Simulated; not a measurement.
# Transmission past a defect: zigzag graphene nanoribbon (N = 4, H edges), B and B in place of neighbours C and C

Wanted: the relaxed defect and the transmission past it, beside the channels of the perfect wire.

Method: DFT PBE, plane waves, PAW; relaxation of a wire's period, in the first sound run; inputs show where later runs differ.

### 1. Starting point

The cell holds 10 atoms: 2 H and 8 C. Its edges and angles: a = 16.240 Å, b = 7.000 Å, c = 2.460 Å, α = 90.0°, β = 90.0°, γ = 90.0°. Vacuum lies along a and b. The structure's axis is c.

### 2. Relaxation of atoms and period

Band widths follow the bond lengths, so the wire is relaxed first. The atoms and the third cell vector are free; the box across stays fixed as vacuum. Moments are seeded so that a magnetic state can form if it lies lower. A Fermi-Dirac smearing is set since the result may be a metal. The pressure printed is a third of the stress's trace over the whole box, vacuum included; only the stress along the axis is relaxed.

File input.yaml:

```yaml
crystal:
  lattice:
    - [16.24, 0.0, 0.0]
    - [0.0, 7.0, 0.0]
    - [0.0, 0.0, 2.4595121467]
  atoms:
    - { symbol: H, position: [0.215517241, 0.5, 0.0] }
    - { symbol: C, position: [0.281403941, 0.5, 0.0], spin: 0.5 }
    - { symbol: C, position: [0.456280788, 0.5, 0.0] }
    - { symbol: C, position: [0.543719212, 0.5, 0.0] }
    - { symbol: C, position: [0.718596059, 0.5, 0.0], spin: 0.5 }
    - { symbol: H, position: [0.784482759, 0.5, 0.0] }
    - { symbol: C, position: [0.325123153, 0.5, 0.5] }
    - { symbol: C, position: [0.412561576, 0.5, 0.5] }
    - { symbol: C, position: [0.587438424, 0.5, 0.5] }
    - { symbol: C, position: [0.674876847, 0.5, 0.5] }
magnetization:
  spin_polarized: true
kpoints:
  mp_grid: { grid: [1, 1, 33] }
scf:
  occupations: { method: fermi_dirac, width: 0.05 }
hamiltonian:
  xc: pbe
relax:
  cell: { fix: [a, b, alpha, beta, gamma] }
  max_steps: 60
```

Command:

```console
$ dft run input.yaml --threads 4 --pin off --max-ram 16384MiB --backend cpu --events-out ev --progress --plain --runs-dir out
```

Numbers of over 12 decimals in the logs are rounded to 6 here.

Log:

```text
Engine: dft, aarch64-unknown-linux-gnu
Pseudopotentials: kind: paw
Pseudopotential: H, paw, valence charge 1, recommended cutoff 420 eV (normal), H.paw
Pseudopotential: C, paw, valence charge 4, recommended cutoff 420 eV (normal), C.paw
Functional definition: PBE
  parameter kappa = 0.804
  parameter beta = 0.066725
  exchange = pbe_x(kappa = kappa, mu = beta*pi^2/3)
  correlation = pbe_c(beta = beta)
Crystal: 10 atoms, lattice volume = 279.597 Å³
Basis set: ecut = 420 eV, 5437 PW (Γ), exchange–correlation on 240×96×36 points (8 copies of the dense FFT grid, shifted against one another)
Bands: 28, of which v1, the nominal top of the filled ones, is band 17 counted from 1 (16 counted from 0)
Symmetry: 8 space group operations
Space group: Pmmm (ITA 47), of the structure as read, at distance tolerance 6.5e-5 Å
Magnetic group: BNS 47.249 (UNI 347), of the structure as read, at distance tolerance 6.5e-5 Å
k-points: 17 of 33
Non-local potential: H, projectors of the file, l = 0: 2, l = 1: 1
Non-local potential: C, projectors of the file, l = 0: 2, l = 1: 2, l = 2: 1
PAW form: soft (Blöchl's): semilocal exchange-correlation on the pseudo side does not see the compensation charge
PAW one-centre angular grid: H, 110 points (default); XC on 64 Gauss nodes
PAW one-centre angular grid: C, 110 points (default); XC on 64 Gauss nodes
Initial density: superposition of atomic densities (neutral atoms: chi_scale 0, normalization atom)
Starting moments: Σ|m| = 1 μB on 2 of 10 sites
Initial wavefunctions: pseudopotential atomic-orbital guess
Functional: x = pbe(κ = 0.804, μ = 0.219515), c = pbe(β = 0.066725)
SCF iter   1: F=—  HF=-2044.549388 eV  |F-HF|=—  |Δ(HF+E_count)|=         —  Δρ=3.88e-2 (↑3.41e-2 ↓3.88e-2)  dr2=1.46e1  dr2_m=6.74e-2  M=0.395 μB ∫|m|=0.560 μB  β_m=0.30  ethr=3.10e-3  ⟨swp⟩=7.2  Hψ=5292  notcnv=0  defer=22
preconditioner: auto → LDOS  [metal: Δε(μ)=0.085 eV  Ē_g=16.406 eV  σ=0.050 eV  W_gap=0.40  n_scr=32 (ndim 8)  ℏωp=12.9 eV  f_vac=0.586  D(μ)=0.60/eV (n_scr^D=2)]
spin=Collinear: LDOS preconditioning applied to the charge; magnetization (m = ρ↑ − ρ↓) channel mixes plain (no charge-response kernel on spin).
SCF iter   2: F=—  HF=-2040.673723 eV  |F-HF|=—  |Δ(HF+E_count)|=    3.88e0  Δρ=2.42e-2 (↑2.09e-2 ↓2.42e-2)  dr2=5.16e0  dr2_m=3.62e-2  M=0.391 μB ∫|m|=0.553 μB  β_m=0.30  ethr=3.10e-3  ⟨swp⟩=3.0  Hψ=2184  notcnv=0  defer=152
SCF iter   3: F=—  HF=-2038.751377 eV  |F-HF|=—  |Δ(HF+E_count)|=    1.92e0  Δρ=5.70e-3 (↑5.70e-3 ↓5.40e-3)  dr2=1.55e-1  dr2_m=2.03e-2  M=0.385 μB ∫|m|=0.540 μB  β_m=0.30  ethr=3.10e-3  ⟨swp⟩=4.0  Hψ=2441  notcnv=0  defer=164
SCF iter   4: F=—  HF=-2038.771086 eV  |F-HF|=—  |Δ(HF+E_count)|=   1.97e-2  Δρ=2.73e-3 (↑2.73e-3 ↓2.73e-3)  dr2=1.75e-2  dr2_m=1.06e-2  M=0.392 μB ∫|m|=0.546 μB  β_m=0.30  ethr=4.55e-4  ⟨swp⟩=3.3  Hψ=1690  notcnv=0  defer=170
SCF iter   5: F=—  HF=-2038.786892 eV  |F-HF|=—  |Δ(HF+E_count)|=   1.58e-2  Δρ=1.78e-3 (↑1.78e-3 ↓1.53e-3)  dr2=2.62e-3  dr2_m=5.69e-3  M=0.394 μB ∫|m|=0.550 μB  β_m=0.30  ethr=5.14e-5  ⟨swp⟩=2.4  Hψ=1548  notcnv=0  defer=165
SCF iter   6: F=—  HF=-2038.793650 eV  |F-HF|=—  |Δ(HF+E_count)|=   6.76e-3  Δρ=1.18e-3 (↑1.18e-3 ↓1.10e-3)  dr2=5.35e-4  dr2_m=3.07e-3  M=0.396 μB ∫|m|=0.553 μB  β_m=0.30  ethr=7.70e-6  ⟨swp⟩=2.5  Hψ=1495  notcnv=0  defer=165
Mixer restart at iter 6: flushing history
spin-set hold released at iteration 6 (site moments contracting): the magnetisation degrees of freedom join the quasi-Newton model from the next iteration; the mixer history was flushed
SCF iter   7: F=—  HF=-2038.795726 eV  |F-HF|=—  |Δ(HF+E_count)|=   2.08e-3  Δρ=8.74e-4 (↑8.74e-4 ↓8.05e-4)  dr2=2.56e-4  dr2_m=1.68e-3  M=0.397 μB ∫|m|=0.557 μB  β_m=0.65  ethr=1.57e-6  ⟨swp⟩=2.4  Hψ=1407  notcnv=0  defer=165
SCF iter   8: F=—  HF=-2038.798249 eV  |F-HF|=—  |Δ(HF+E_count)|=   2.52e-3  Δρ=1.12e-4 (↑1.12e-4 ↓9.86e-5)  dr2=9.98e-6  dr2_m=2.66e-5  M=0.403 μB ∫|m|=0.573 μB  β_m=0.73  ethr=7.52e-7  ⟨swp⟩=3.6  Hψ=2019  notcnv=0  defer=165
SCF iter   9: F=—  HF=-2038.798319 eV  |F-HF|=—  |Δ(HF+E_count)|=   6.95e-5  Δρ=6.35e-5 (↑5.58e-5 ↓6.35e-5)  dr2=3.76e-6  dr2_m=8.52e-6  M=0.405 μB ∫|m|=0.578 μB  β_m=0.86  ethr=2.94e-8  ⟨swp⟩=2.7  Hψ=1759  notcnv=0  defer=164
SCF iter  10: F=—  HF=-2038.798337 eV  |F-HF|=—  |Δ(HF+E_count)|=   1.82e-5  Δρ=3.23e-5 (↑3.23e-5 ↓2.40e-5)  dr2=6.08e-6  dr2_m=1.31e-6  M=0.407 μB ∫|m|=0.583 μB  β_m=0.79  ethr=1.11e-8  ⟨swp⟩=3.2  Hψ=1781  notcnv=0  defer=164
SCF iter  11: F=—  HF=-2038.798338 eV  |F-HF|=—  |Δ(HF+E_count)|=   7.79e-7  Δρ=1.24e-5 (↑1.01e-5 ↓1.24e-5)  dr2=2.13e-7  dr2_m=2.96e-7  M=0.407 μB ∫|m|=0.585 μB  β_m=0.89  ethr=1.11e-8  ⟨swp⟩=2.4  Hψ=1435  notcnv=0  defer=164
SCF iter  12: F=—  HF=-2038.798338 eV  |F-HF|=—  |Δ(HF+E_count)|=   4.84e-7  Δρ=2.71e-6 (↑2.71e-6 ↓2.65e-6)  dr2=1.47e-8  dr2_m=1.56e-8  M=0.408 μB ∫|m|=0.586 μB  β_m=0.91  ethr=2.94e-10  ⟨swp⟩=5.0  Hψ=3082  notcnv=0
SCF iter  13: F=—  HF=-2038.798338 eV  |F-HF|=—  |Δ(HF+E_count)|=   2.38e-8  Δρ=7.62e-7 (↑6.79e-7 ↓7.62e-7)  dr2=4.31e-9  dr2_m=3.66e-10  M=0.408 μB ∫|m|=0.586 μB  β_m=0.80  ethr=4.34e-11  ⟨swp⟩=4.0  Hψ=2610  notcnv=0
SCF iter  14: F=-2038.798338 eV  HF=-2038.798338 eV  |F-HF|=1.39e-10  |Δ(HF+E_count)|=  4.48e-10  Δρ=2.85e-7 (↑2.46e-7 ↓2.85e-7)  dr2=4.82e-10  dr2_m=7.94e-11  M=0.408 μB ∫|m|=0.586 μB  ethr=1.27e-11  ⟨swp⟩=3.0  Hψ=2205  notcnv=0
SCF 1 converged in 14 iterations: F = -2038.798338 eV  dr2 = 4.82e-10
  greatest PAW one-centre occupation: 0.677 electrons in one spin orbital (limit 2), on the C atom at site 4 (counted from 0), in its partial waves of l = 0
relax step   1: F+E_penalty+E_count = -2038.79833815 eV  Δ(F+E_penalty+E_count) = +0.000e0 eV  max|allowed force component| = 1.662e0 eV/Å  Δτ_max = 0.0000 Å  P = +0.534 GPa  Ω = 279.597 Å³  fix = [a, b, alpha, beta, gamma]  reactions: a +1.732, b +0.095 GPa  (14 SCF iters, dr2 threshold 1.00e-7 eV, accepted)
Crystal: 10 atoms, lattice volume = 279.947 Å³
Basis set: ecut = 420 eV, 5449 PW (Γ), exchange–correlation on 240×96×36 points (8 copies of the dense FFT grid, shifted against one another)
Initial density: handed on by an earlier stage of this run
Starting moments: Σ|m| = 1 μB on 2 of 10 sites; this step starts from the density that it was given
Initial wavefunctions: those handed on with the density
iter 1 solved again at ethr=1.84e-5 eV; its pass at ethr=3.10e-3 eV (dr2=6.25e-3 eV) is discarded
[...]
relax step   3: F+E_penalty+E_count = -2038.86255403 eV  Δ(F+E_penalty+E_count) = -1.384e-2 eV  max|allowed force component| = 3.896e-2 eV/Å  Δτ_max = 0.0140 Å  P = +0.118 GPa  Ω = 279.738 Å³  energy of the carried Pulay correction = -1.342e-4 eV  fix = [a, b, alpha, beta, gamma]  reactions: a +0.077, b +0.093 GPa  (8 SCF iters, dr2 threshold 1.00e-6 eV, accepted)
[...]
relax step   4: F+E_penalty+E_count = -2038.86245193 eV  Δ(F+E_penalty+E_count) = +1.021e-4 eV  max|allowed force component| = 6.615e-3 eV/Å  Δτ_max = 0.0011 Å  P = +0.001 GPa  Ω = 279.997 Å³  energy of the carried Pulay correction = -3.797e-4 eV  fix = [a, b, alpha, beta, gamma]  reactions: a -0.020, b +0.092 GPa  (7 SCF iters, dr2 threshold 9.49e-8 eV, accepted)
[...]
relax step   5: F+E_penalty+E_count = -2038.86253242 eV  Δ(F+E_penalty+E_count) = -8.048e-5 eV  max|allowed force component| = 8.721e-4 eV/Å  Δτ_max = 0.0003 Å  P = +0.033 GPa  Ω = 279.930 Å³  energy of the carried Pulay correction = -3.161e-4 eV  fix = [a, b, alpha, beta, gamma]  reactions: a +0.008, b +0.092 GPa  (6 SCF iters, dr2 threshold 1.24e-8 eV, accepted)
Initial wavefunctions: pseudopotential atomic-orbital guess (no wavefunctions were taken with the density)
iter 1 solved again at ethr=2.68e-7 eV; its pass at ethr=3.10e-3 eV (dr2=9.10e-5 eV) is discarded
SCF iter   1: F=—  HF=-2038.862713 eV  |F-HF|=—  |Δ(HF+E_count)|=         —  Δρ=7.05e-6 (↑6.99e-6 ↓7.05e-6)  dr2=2.01e-8  dr2_m=6.71e-11  M=0.377 μB ∫|m|=0.549 μB  β_m=0.30  ethr=2.68e-7  ⟨swp⟩=3.5  Hψ=8388  notcnv=0
eigensolver tolerance schedule: the retry pair's looser diagonalisation over-reported the residual by 4517.47 of it (diagonalisation noise at 0.64 of the residual, at the tolerance the schedule requests for it); recorded, not acted on — ethr = c·dr2/N_el stays at c = 1.0e-1
preconditioner: auto → Resta (q_TF=auto, 1.920 Å⁻¹)  ε∞=1.8  [insulator: Δε(μ)=0.156 eV  Ē_g=14.100 eV  σ=0.050 eV  W_gap=0.64  n_scr=32 (ndim 8)  ℏωp=12.9 eV  f_vac=0.639  D(μ)=0.51/eV (n_scr^D=2)  ε∞_Penn≈1.8  vacuum switching on, ρ_ref=1.4e-2 e/Å³]
spin=Collinear: Resta preconditioning applied to the charge; magnetization (m = ρ↑ − ρ↓) channel mixes plain (no charge-response kernel on spin).
SCF iter   2: F=—  HF=-2038.862781 eV  |F-HF|=—  |Δ(HF+E_count)|=   6.87e-5  Δρ=4.93e-6 (↑4.89e-6 ↓4.93e-6)  dr2=8.75e-9  dr2_m=4.42e-11  M=0.377 μB ∫|m|=0.549 μB  β_m=0.54  ethr=5.92e-11  ⟨swp⟩=3.1  Hψ=1886  notcnv=0
SCF iter   3: F=—  HF=-2038.862839 eV  |F-HF|=—  |Δ(HF+E_count)|=   5.78e-5  Δρ=1.24e-6 (↑1.22e-6 ↓1.24e-6)  dr2=3.63e-9  dr2_m=1.48e-11  M=0.377 μB ∫|m|=0.549 μB  β_m=0.49  ethr=2.57e-11  ⟨swp⟩=2.8  Hψ=1734  notcnv=0
SCF iter   4: F=—  HF=-2038.862845 eV  |F-HF|=—  |Δ(HF+E_count)|=   6.32e-6  Δρ=3.47e-7 (↑3.47e-7 ↓3.44e-7)  dr2=2.23e-10  dr2_m=5.20e-12  M=0.377 μB ∫|m|=0.549 μB  β_m=0.50  ethr=1.07e-11  ⟨swp⟩=2.1  Hψ=1380  notcnv=0
iter 5 met the thresholds in force, and the SCF goes on: an eigenvalue changes by 0.19 meV, over its tolerance of 0.05 meV (output.eigenvalues, Limitations)
SCF iter   5: F=-2038.862846 eV  HF=-2038.862846 eV  |F-HF|=2.21e-8  |Δ(HF+E_count)|=   5.20e-7  Δρ=1.05e-7 (↑8.86e-8 ↓1.05e-7)  dr2=5.33e-11  dr2_m=2.83e-12  M=0.377 μB ∫|m|=0.549 μB  β_m=0.66  ethr=1.00e-12  ⟨swp⟩=5.1  Hψ=2980  notcnv=0
SCF iter   6: F=-2038.862846 eV  HF=-2038.862846 eV  |F-HF|=6.71e-11  |Δ(HF+E_count)|=   2.22e-8  Δρ=3.97e-8 (↑3.97e-8 ↓1.79e-8)  dr2=7.31e-12  dr2_m=8.34e-13  M=0.377 μB ∫|m|=0.549 μB  ethr=1.00e-12  ⟨swp⟩=2.8  Hψ=3094  notcnv=0
SCF 6 converged in 6 iterations: F = -2038.862846 eV  dr2 = 7.31e-12
relax step   6: F+E_penalty+E_count = -2038.86284585 eV  Δ(F+E_penalty+E_count) = -3.134e-4 eV  max|allowed force component| = 9.910e-4 eV/Å  Δτ_max = 0.0000 Å  P = +0.034 GPa  Ω = 279.930 Å³  fix = [a, b, alpha, beta, gamma]  reactions: a +0.002, b +0.106 GPa  stress off target by 7.28e-3 GPa on what of the cell is left free  SCF on the basis re-selected at this cell (its energy is not comparable with the rows above)  (6 SCF iters)
basis re-selected at this cell: Δ(F+E_penalty+E_count) = -3.134e-4 eV, ΔP = +0.000 GPa vs the last step (what re-selecting the basis moved, of the pressure what is left beyond the Pulay correction that the steps carried, after the strain that the cell walked since its last selection, with what the two solves' SCF thresholds leave and, on support functions, any second-order correction that the steps lacked; it is no m [...]
SCF converged after 6 iterations
an eigenvalue changed by more than its tolerance at an iteration that met the thresholds in force, so the SCF went on 1 time: the last check found none over its tolerance
Magnetization: 0.3772 μB (17.1886 up, 16.8114 down)
Absolute magnetization: 0.5485 μB (∫|ρ↑−ρ↓|, with the PAW one-centre terms)
Spin contamination: 0.0056 ħ² per cell (⟨S²⟩ above its minimum at these occupations)
Per-site moments (μB) at R_I (Å): [(-0.00167614, 0.450502), (0.044011, 0.450502), (-0.00419523, 0.585312), (-0.00419523, 0.585312), (0.044011, 0.450502), (-0.00167614, 0.450502), (-0.017289, 0.580362), (0.012277, 0.585312), (0.012277, 0.585312), (-0.017289, 0.580362)]
Free energy (F): -2038.862846 eV
Harris-Foulkes:  -2038.862846 eV  (|F-HF|=6.71e-11)
Internal energy: -2038.857995 eV  (E = F + TS)
E sigma→0 (E₀):  -2038.860420 eV
Entropy (-TS):   -0.004851 eV (-0.485 meV/atom)
Fermi energy:    -1.054956 eV
--- Per-component energies (eV) ---
  E_band       = -335.445836
  E_kinetic    = 752.293402
  E_local      = -6737.732706  (includes V_loc(G=0)·N_el)
  E_nonlocal   = 221.933550
  E_hartree    = 2990.394632
  E_xc         = -400.909483
  E_vxc        = -497.025108  (∫ρ·V_xc dr)
  E_paw        = -795.783525  (= ΣΔE_a)
  E_vpaw       = -55.701654  (= ΣTr[D̂ρ^β])
  E_aug_tail   = -0.002684  (compensation charges beyond the density's cutoff)
  E_ewald      = 1930.948819
  E_smearing   = -0.004851  (= −TS)
  E_closure    = -0.000000  (closes the sum)
  Σ components = -2038.862846   (vs F -2038.862846, Δ=0.00e0)
--- Forces (eV/Å), atoms counted from 1 ---
  atom   1  H     -0.00028584     0.00000000     0.00000000
  atom   2  C      0.00023459     0.00000000    -0.00000000
  atom   3  C     -0.00004146    -0.00000000     0.00000000
  atom   4  C      0.00004146     0.00000000    -0.00000000
  atom   5  C     -0.00023459    -0.00000000     0.00000000
  atom   6  H      0.00028584    -0.00000000    -0.00000000
  atom   7  C     -0.00025073    -0.00000000     0.00000000
  atom   8  C     -0.00099095     0.00000000     0.00000000
  atom   9  C      0.00099095    -0.00000000    -0.00000000
  atom  10  C      0.00025073     0.00000000    -0.00000000
  max |Σ_I F_I| component: 1.05e-26 eV/Å
--- Stress (GPa, compression-positive) ---
        0.001857       0.000000       0.000000
        0.000000       0.106345      -0.000000
        0.000000      -0.000000      -0.007279
  P = ⅓ Tr σ = 0.0336 GPa (0.336 kbar)
--- Relaxed structure (5 steps of the walk, 5 accepted, 1 SCFs on fresh bases) ---
  F+E_penalty+E_count = -2038.86284585 eV   max|allowed force component| = 9.910e-4 eV/Å   (the final SCF, on the basis selected at the relaxed cell)
  cell:  # Å, volume = 279.9297 Å³
    - [16.24, 0.0, 0.0]
    - [0.0, 7.0, 0.0]
    - [0.0, 0.0, 2.462435]
  atoms:
    - { symbol: H, position: [0.214141, 0.500000, 0.0] }
    - { symbol: C, position: [0.281390, 0.500000, 0.0] }
    - { symbol: C, position: [0.455769, 0.500000, 0.0] }
    - { symbol: C, position: [0.544231, 0.500000, 0.0] }
    - { symbol: C, position: [0.718610, 0.500000, 0.0] }
    - { symbol: H, position: [0.785859, 0.500000, 0.0] }
    - { symbol: C, position: [0.323315, 0.500000, 0.500000] }
    - { symbol: C, position: [0.412338, 0.500000, 0.500000] }
    - { symbol: C, position: [0.587662, 0.500000, 0.500000] }
    - { symbol: C, position: [0.676685, 0.500000, 0.500000] }
```

The job ended after 23 s (4 threads of Arm Neoverse V2, shared host; peak memory 0.72 GiB; 89 s of CPU time).

The steps of the relaxation:

```tsv
step	energy less that of the first step (eV)	largest force component (eV/Å)	pressure (GPa)	volume (Å³)
1	0.0000	1.6621	0.53	279.60
2	-0.0504	0.8057	0.16	279.95
3	-0.0642	0.0390	0.12	279.74
4	-0.0641	0.0066	0.00	280.00
5	-0.0642	0.0009	0.03	279.93
6*	-0.0645	0.0010	0.03	279.93
```

Relaxation steps marked * repeat the geometry before them on a plane-wave basis chosen anew for their cell, so energy and pressure can jump there.

The run keeps the 8 symmetry operations that it works with, so distortions that break them were not tested.

```tsv
cell as run	before	after	change
c (Å)	2.460	2.462	+0.1 %
```

The atoms that moved most (Å, along periodic axes as changes of fractional coordinates times the final cell, across vacuum about the mean position):

```tsv
atom	dx	dy	dz	length
C10	0.029	0.000	0.000	0.029
C7	-0.029	0.000	0.000	0.029
H1	-0.022	0.000	0.000	0.022
H6	0.022	0.000	0.000	0.022
C3	-0.008	0.000	0.000	0.008
C4	0.008	0.000	0.000	0.008
```

The relaxed structure:

```cif
data_structure
_symmetry_space_group_name_H-M 'P 1'
_symmetry_Int_Tables_number 1
_cell_length_a 16.2400
_cell_length_b 7.0000
_cell_length_c 2.4624
_cell_angle_alpha 90.000
_cell_angle_beta 90.000
_cell_angle_gamma 90.000
_cell_volume 279.93
loop_
_atom_site_label
_atom_site_type_symbol
_atom_site_fract_x
_atom_site_fract_y
_atom_site_fract_z
_atom_site_occupancy
H1 H 0.21414 0.50000 0.00000 1
C2 C 0.28139 0.50000 0.00000 1
C3 C 0.45577 0.50000 0.00000 1
C4 C 0.54423 0.50000 0.00000 1
C5 C 0.71861 0.50000 0.00000 1
H6 H 0.78586 0.50000 0.00000 1
C7 C 0.32331 0.50000 0.50000 1
C8 C 0.41234 0.50000 0.50000 1
C9 C 0.58766 0.50000 0.50000 1
C10 C 0.67669 0.50000 0.50000 1
```

Numbers from this step:

```
energy at zero smearing    : -2038.8604 eV
total moment               : 0.3772 μB
absolute moment            : 0.5485 μB
cell length along the wire : 2.462 Å
```

The cell's length comes to 2.462 Å with an absolute moment of 0.55 μB a cell.

(Continued in part 2 of 5.)

[Logs are printed without paths, hosts, clocks, repeated set-up lines and the standing remarks that a program may print on its own settings, such as how far it seeks lower states.]

[Hosts, paths, dates, database ids (printed as entryN), source tags and the programs' standing remarks are cut or masked in the printed files.]
